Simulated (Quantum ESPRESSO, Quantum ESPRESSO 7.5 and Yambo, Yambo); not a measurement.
**Quasiparticle gap of SnSeS (1T monolayer (Janus)) in Yambo**

Wanted: ground state, empty states, screening and self-energy for SnSeS (1T monolayer (Janus)).

Calculated with Quantum ESPRESSO 7.5 and Yambo 5.3.0; PBE and many-body steps on it, plane waves.

Report form: the programs' logs are mostly left out.

## 1. The starting structure

The cell holds 3 atoms: 1 Sn, 1 S and 1 Se. Its edges and angles: a = 3.789 Å, b = 3.789 Å, c = 15.000 Å, α = 90.0°, β = 90.0°, γ = 120.0°. Vacuum lies along c.

The structure was relaxed with PBE. The runs that relaxed it are not among those shown.

## 2. Ground state

This step: Quantum ESPRESSO 7.5; DFT, PBE, plane waves, norm-conserving pseudopotentials.

The ground-state density comes first.

pw.in

```
&control
  calculation = 'scf'
  prefix = 'x'
  outdir = 'o'
  pseudo_dir = 'pseudo'
/
&system
  ibrav = 0
  nat = 3
  ntyp = 3
  ecutwfc = 104.0
  nbnd = 31
  force_symmorphic = .true.
/
&electrons
  conv_thr = 1e-10
  electron_maxstep = 80
  mixing_beta = 0.5
/
ATOMIC_SPECIES
  Sn 118.71 Sn.upf
  S 32.06 S.upf
  Se 78.971 Se.upf
CELL_PARAMETERS angstrom
  3.7894614541 -0.0000000000 0.0000000000
  -1.8947307270 3.2817698859 0.0000000000
  0.0000000000 0.0000000000 15.0000000000
ATOMIC_POSITIONS crystal
  Sn 0.0000000000 0.0000000000 0.5034423707
  S 0.3333333333 0.6666666667 0.6008069445
  Se 0.6666666667 0.3333333333 0.3957506848
K_POINTS automatic
  9 9 1 0 0 0
```

Command:

```console
> OMP_NUM_THREADS=1 mpirun -n 4 pw.x -nk 4 -in pw.in > pw.out
```

Run time: 48 s. Hardware: 4 MPI ranks of Arm Neoverse V1, shared host; peak memory 0.91 GiB; 3.2 min of CPU time.

This step gave:

```yaml
total_energy: -15535.2122 eV
gap: 1.020 eV
k_of_the_valence_top: 0, 0, 0
k_of_the_conduction_bottom: 0, 0.4444, 0
least_direct_gap: 1.404 eV
```

The gap is indirect, with the least direct gap 0.38 eV higher.

## 3. Bands along the symmetry lines

The cheap functional maps the bands first; the places of the edges decide which points the dearer methods must see.

pw.in

```
&control
  calculation = 'bands'
  prefix = 'x'
  outdir = 'o'
  pseudo_dir = 'pseudo'
/
&system
  ibrav = 0
  nat = 3
  ntyp = 3
  ecutwfc = 104.0
  nbnd = 32
  force_symmorphic = .true.
/
&electrons
  conv_thr = 1e-9
  electron_maxstep = 80
  diago_full_acc = .true.
  diago_thr_init = 5e-6
/
ATOMIC_SPECIES
  Sn 118.71 Sn.upf
  S 32.06 S.upf
  Se 78.971 Se.upf
CELL_PARAMETERS angstrom
  3.7894614541 -0.0000000000 0.0000000000
  -1.8947307270 3.2817698859 0.0000000000
  0.0000000000 0.0000000000 15.0000000000
ATOMIC_POSITIONS crystal
  Sn 0.0000000000 0.0000000000 0.5034423707
  S 0.3333333333 0.6666666667 0.6008069445
  Se 0.6666666667 0.3333333333 0.3957506848
K_POINTS crystal
  25
  0.00000000 0.00000000 0.00000000 1
  0.06250000 0.00000000 0.00000000 1
  0.12500000 0.00000000 0.00000000 1
  0.18750000 0.00000000 0.00000000 1
  0.25000000 0.00000000 0.00000000 1
  0.31250000 0.00000000 0.00000000 1
  0.37500000 0.00000000 0.00000000 1
  0.43750000 0.00000000 0.00000000 1
  0.50000000 0.00000000 0.00000000 1
  0.47916667 0.04166667 0.00000000 1
  0.45833333 0.08333333 0.00000000 1
  0.43750000 0.12500000 0.00000000 1
  0.41666666 0.16666666 0.00000000 1
  0.39583333 0.20833333 0.00000000 1
  0.37500000 0.25000000 0.00000000 1
  0.35416666 0.29166666 0.00000000 1
  0.33333333 0.33333333 0.00000000 1
  0.29166666 0.29166666 0.00000000 1
  0.25000000 0.25000000 0.00000000 1
  0.20833333 0.20833333 0.00000000 1
  0.16666666 0.16666666 0.00000000 1
  0.12500000 0.12500000 0.00000000 1
  0.08333333 0.08333333 0.00000000 1
  0.04166667 0.04166667 0.00000000 1
  0.00000000 0.00000000 0.00000000 1
```

It took 25 s on 4 MPI ranks; peak memory 0.69 GiB; 1.7 min of CPU time.

This step gave:

- gap: 0.9617 eV
- k of the valence top: 0, 0, 0
- k of the conduction bottom: 0.5, 0, 0
- least direct gap: 1.359 eV

The gap is 0.962 eV, −0.059 eV from the run before at this level.

The electronic bands at the labelled points (eV, zero at the top of the highest filled band):

```
  point  band 23  band 24  band 25  band 26  band 27  band 28  band 29  band 30
      Γ    -0.89    -0.89     0.00     0.00     1.64     3.28     4.80     4.80
halfway    -1.86    -1.76    -0.82    -0.16     1.95     4.25     5.63     5.71
      M    -2.37    -2.23    -0.72    -0.40     0.96     4.26     5.70     5.92
halfway    -3.14    -2.49    -0.89    -0.68     1.70     5.26     5.53     5.97
      K    -3.52    -3.23    -0.91    -0.77     2.01     5.47     5.59     6.71
halfway    -2.80    -1.50    -0.95    -0.49     2.25     4.91     5.19     5.80
      Γ    -0.89    -0.89     0.00     0.00     1.64     3.28     4.80     4.80
```

## 4. Empty states on the mesh, 6×6×1 mesh, 113 bands

The sums over transitions need many empty states on a uniform mesh; this step solves for them.

pw.in

```
&control
  calculation = 'nscf'
  prefix = 'x'
  outdir = 'o'
  pseudo_dir = 'pseudo'
/
&system
  ibrav = 0
  nat = 3
  ntyp = 3
  ecutwfc = 104.0
  nbnd = 113
  force_symmorphic = .true.
/
&electrons
  conv_thr = 1e-9
  electron_maxstep = 80
  diago_full_acc = .true.
  diago_thr_init = 5e-6
/
ATOMIC_SPECIES
  Sn 118.71 Sn.upf
  S 32.06 S.upf
  Se 78.971 Se.upf
CELL_PARAMETERS angstrom
  3.7894614541 -0.0000000000 0.0000000000
  -1.8947307270 3.2817698859 0.0000000000
  0.0000000000 0.0000000000 15.0000000000
ATOMIC_POSITIONS crystal
  Sn 0.0000000000 0.0000000000 0.5034423707
  S 0.3333333333 0.6666666667 0.6008069445
  Se 0.6666666667 0.3333333333 0.3957506848
K_POINTS automatic
  6 6 1 0 0 0
```

The job ended after 56 s (4 MPI ranks; peak memory 1.3 GiB).

This step gave:

* gap: 0.9617 eV
* k of the valence top: 0, 0, 0
* k of the conduction bottom: 0, -0.5, 0
* least direct gap: 1.359 eV
* k points computed: 7
* lowest point of the top converged band, above the valence top: 34.78 eV

On this mesh the gap is 0.962 eV.

## 5. Conversion and set-up

This step: Yambo 5.3.0; conversion and set-up on PBE, plane waves, norm-conserving pseudopotentials.

The states are converted to the many-body program's format and the q mesh is built.

Command:

```console
> (cd o/x.save; p2y > p2y.log; mv SAVE ../..); yambo > setup.log
```

## 6. Screening and self-energy, 6×6×1 mesh, 113 bands, screening to 108.8 eV

G0W0 replaces the xc potential by the self-energy, built once from these orbitals. Only a window of levels is corrected, while the sums run over the empty bands that the input names.

This step: G0W0 on PBE, plane waves, norm-conserving pseudopotentials.

gw1.in

```
HF_and_locXC
gw0
dyson
ppa
em1d
rim_cut
rim_w
RandQpts= 3000000
RandGvec= 100 RL
CUTGeo= "slab z"
RandGvecW= 9 RL
EXXRLvcs= 104 Ry
VXCRLvcs= 416 Ry
Chimod= "HARTREE"
% BndsRnXp
 1 | 113 |
%
NGsBlkXp= 8 Ry
% LongDrXp
 1 | 1 | 0 |
%
% GbndRnge
 1 | 113 |
%
DysSolver= "n"
ExtendOut
PPAPntXp= 27.21138 eV
% QPkrange
 1 | 7 | 19 | 31 |
%
```

Command:

```console
> OMP_NUM_THREADS=1 mpirun -n 4 yambo -F gw1.in -J gw1 -C gw1 > gw1.log
```

This step gave:

- G0W0 gap on the mesh: 2.166 eV
- starting gap on the mesh: 0.9617 eV
- k of the valence top: 0, 0, 0
- k of the conduction bottom: 0, -0.5, 0
- least direct G0W0 gap on the computed points: 2.680 eV
- Z at the valence top: 0.7586
- Z at the conduction bottom: 0.7711

The gap on the mesh goes from 0.96 eV to 2.17 eV, a correction of +1.20 eV. The start differs from the 1.02 eV found before because the two sample other k points.

Limits: finite bands, cutoff and mesh; no spin-orbit coupling. v1 is the top filled band, c1 the lowest empty one. The levels before and after the correction (eV, zero at the valence-band top of each column):

```
           conduction bottom  valence top
Kohn-Sham               0.96         0.00
     G0W0               2.17         0.00
```

```
                   level  energy (eV)
Kohn-Sham           Γ v3       -0.887
Kohn-Sham        Γ v2-v1        0.000
Kohn-Sham           Γ c1        1.644
Kohn-Sham           Γ c2        3.277
Kohn-Sham           Γ c3        4.795
Kohn-Sham  (0 -0.5 0) v3       -2.227
Kohn-Sham  (0 -0.5 0) v2       -0.717
Kohn-Sham  (0 -0.5 0) v1       -0.397
Kohn-Sham  (0 -0.5 0) c1        0.962
Kohn-Sham  (0 -0.5 0) c2        4.259
Kohn-Sham  (0 -0.5 0) c3        5.703
     G0W0           Γ v3       -1.066
     G0W0        Γ v2-v1        0.000
     G0W0           Γ c1        2.866
     G0W0           Γ c2        4.375
     G0W0           Γ c3        6.173
     G0W0  (0 -0.5 0) v3       -2.556
     G0W0  (0 -0.5 0) v2       -0.979
     G0W0  (0 -0.5 0) v1       -0.514
     G0W0  (0 -0.5 0) c1        2.166
     G0W0  (0 -0.5 0) c2        5.384
     G0W0  (0 -0.5 0) c3        6.792
```

## 7. Where the time went

Times are wall times on the hardware named with each run, good to a factor of about two.

```
                          step    time  memory (GiB)
                  ground state    48 s          0.91
bands along the symmetry lines    25 s          0.69
      empty states on the mesh    56 s           1.3
```

## 8. Results

```yaml
pbe_gap: 0.96 eV, indirect
g0w0_gap_on_the_mesh: 2.17 eV
gw_settings: 6×6×1 mesh, 113 bands, screening to 108.8 eV, Godby-Needs plasmon pole
known_limits: not at the basis limit; no spin-orbit coupling
```

What this shows: G0W0 moves the gap on the mesh from 0.96 eV to 2.17 eV (+1.20 eV), with Z of 0.76 and 0.77 at the edges. The dearest step here is «screening and self-energy». Bands and cutoff are finite, so the gap is not at the basis limit. The miss can reach some tenths of an eV and take either sign; the mesh is an error of its own. The many-body steps are scalar-relativistic: spin-orbit coupling is not in them.

[Paths, hosts, dates, memory and timing lines, banners, echoed tables and standing remarks are left out of the program output.]

[Logs are printed without paths, hosts, clocks, repeated set-up lines and the standing remarks that a program may print on its own settings, such as how far it seeks lower states.]

[Runs of the session that timed out or met a known fault of the program may be left out.]

[Hosts, paths, dates, database ids (printed as entryN), source tags and the programs' standing remarks are cut or masked in the printed files.]
